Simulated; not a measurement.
# A thicker film of BaS (001) from two thinner ones

In a field along its normal an insulating film takes a dipole p. Written as a length, p/(ε₀AE), it should grow by 1 − 1/ε for each ångström added.

**Method.** Plane waves with PAW datasets (the program's set soft_2), PBEsol; rocksalt films relaxed at a bulk in-plane lattice constant near the measured one, then held in weak fields of both signs with a dipole correction (A is the cell's area, E the outer field).

| run | distance between the outer atoms (Å) | p/(ε₀AE) (Å) |
| --- | --- | --- |
| 3 units | 6.212 | 8.063 |
| 5 units | 12.508 | 13.112 |
| 8 units | 21.974 | ? |

Q: Estimate the withheld value from the rows shown.

Two rows fix a line: slope = (13.112 − 8.063) / (12.508 − 6.212) = 0.8019, intercept 3.0817. That slope means ε = 1/(1 − 0.8019) = 5.05. At 21.974 it gives 0.8019 × 21.974 + 3.0817 = 20.703 Å, beyond the rows fitted. Rounding of the rows alone allows about ±0.004 Å there; two rows can't show whether the line holds.

The run itself gives 20.680 Å: a miss of −0.023 Å, or 0.1 % of the value. The length is met to within 1 %, though ε is more sensitive than the length: the two thickest films give ε = 4.99.

Caveats: This is the electronic response alone. A unit is one step of the cut along the normal (a plane, a pair of planes or a cell), and the layers relax along it, away from their bulk spacing where the functional's lattice constant differs from the one held.

Wall times in the study that this comes from, which may hold more runs than are used here (PBEsol, BaS, k-mesh 6×6×1, cutoff 420 eV), all on 4 threads of Arm Neoverse V1, shared host:

| run | atoms | runs | wall time |
| --- | --- | --- | --- |
| relaxation of atoms | 6 | 3 | 14 to 17 s each |
| SCF | 6 | 3 | 5.5 to 5.8 s each |
| relaxation of atoms | 10 | 3 | 33 to 37 s each |
| SCF | 10 | 3 | 12 to 14 s each |
| relaxation of atoms | 16 | 3 | 88 to 90 s each |
| SCF and DOS | 16 | 1 | 31 s |
| SCF | 16 | 2 | 35 s each |
